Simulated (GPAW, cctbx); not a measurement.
# By hand: from a DFT structure factor to an extinction distance in BaTe

BaTe, Fm-3m (no. 225), a = 7.0756 Å, b = 7.0756 Å, c = 7.0756 Å, α = 90.00°, β = 90.00°, γ = 90.00°.

```csv
atom,mult.,x,y,z
Ba1,4,0,0,0
Te1,4,1/2,0,0
```

The structure was built from the rock-salt structure type, with a starting volume within about 10 % of a database entry's, and then relaxed; it need not be the stable form.

A DFT run (GPAW, PBE, 450 eV, 6×6×6 k-points, Fermi–Dirac width 0.1 eV) gives the static X-ray structure factor of 111 as 11.288 e for the conventional cell; superposed free atoms give 11.839 e. **Problem.** Find the Fourier component V of the crystal potential and the two-beam extinction distance at 300 kV in both cases, then the holographic phase shift per nanometre.

**1. Geometry**

The cell volume is Ω = 354.24 Å³ and d(111) = 4.0851 Å, so g = 1/d = 0.2448 Å⁻¹.

**2. The nuclei**

Electrons feel nuclei as well as electrons, so the nuclear charges are summed with the same phases.

Phase sums Σ exp(2πi h·x), turned so that the total is real and positive: Ba +4.000, Te -4.000. Then F_Z = 56 × (+4.000) + 52 × (-4.000) = 16.00 e. The electron term has the same sign for this reflection.

**3. Mott–Bethe**

Poisson's equation, term by term, gives V = (e/4πε₀)(F_Z − F)/(πΩg²), with e/4πε₀ = 14.3996 V Å.

The prefactor is 14.3996 × 4.0851²/(π × 354.24) = 0.21593 V per electron. Free atoms: (16.00 − 11.839) × 0.21593 = 0.898 V. Crystal: (16.00 − 11.288) × 0.21593 = 1.017 V. F changes by -4.65 % and V by +13.2 %: the same 0.55 e is measured against F_Z − F = 4.2 e in place of F = 11.8 e.

**4. Extinction distance**

In the two-beam case ξ = 1/(λU) with U = 2γm₀eV/h², that is ξ = 150.41 V Å²/(γλV).

At 300 kV, λ = 0.01969 Å and γ = 1.5871. Free atoms: ξ = 5358 Å. Crystal: ξ = 4731 Å. The thickness fringes go as sin²(πt/ξ), so the two patterns slip by a quarter of a period when t|1/ξ₁ − 1/ξ₀| = 1/4, at t ≈ 1012 nm, thicker than usual samples. Thermal motion, absorption and many-beam coupling, left out here, change a real pattern.

**5. Phase shift**

A slab run (normal [001], unrelaxed) gives a mean inner potential of 12.29 V; free atoms give 15.16 V. The phase shift is φ = C_E V₀ t, with C_E = (2π/λE)(E + m₀c²)/(E + 2m₀c²).

C_E = 6.526 × 10⁻³ rad/(V nm). The shift is 0.0802 rad/nm in the crystal and 0.0989 rad/nm for free atoms. A sample 50 nm thick gives φ = 4.01 rad; read with the free-atom value it would seem 40.5 nm thick.

**6. Answer**

V(111) is 1.02 V against 0.90 V, and ξ is 4731 against 5358 Å. The phase shift is 0.080 rad/nm, and free atoms would misjudge a thickness by -19 %. Limits: static atoms, two beams.

Wall times in the study that this comes from, which may hold more runs than are used here (BaTe), on shared hosts:

| program | run | level | atoms | k-mesh | cutoff | hardware | wall time |
| --- | --- | --- | --- | --- | --- | --- | --- |
| GPAW | relaxation | PBE | 2 | 5×5×5 | 570 eV | 4 MPI ranks of Arm Neoverse V2 | 4.1 s |
| GPAW | SCF and density | PBE | 2 | 6×6×6 | 450 eV | 4 MPI ranks of Arm Neoverse V2 | 4.2 s |
| cctbx | structure factors | – | – | – | – | 1 thread of Arm Neoverse V2 | 0.25 s |
| GPAW | slab of the crystal | PBE | – | 3×3×1 | 450 eV | 4 MPI ranks of Arm Neoverse V2 | 41 s |

Each time is that of one step. Some steps read the files of earlier runs, which need not all be listed here.

[Outputs are excerpts: Python notices, other lines and further rows are left out; steps that failed or that the build refused (PBEsol, TPSS) are not shown.]

[Logs are printed without paths, hosts, clocks, repeated set-up lines and the standing remarks that a program may print on its own settings, such as how far it seeks lower states.]
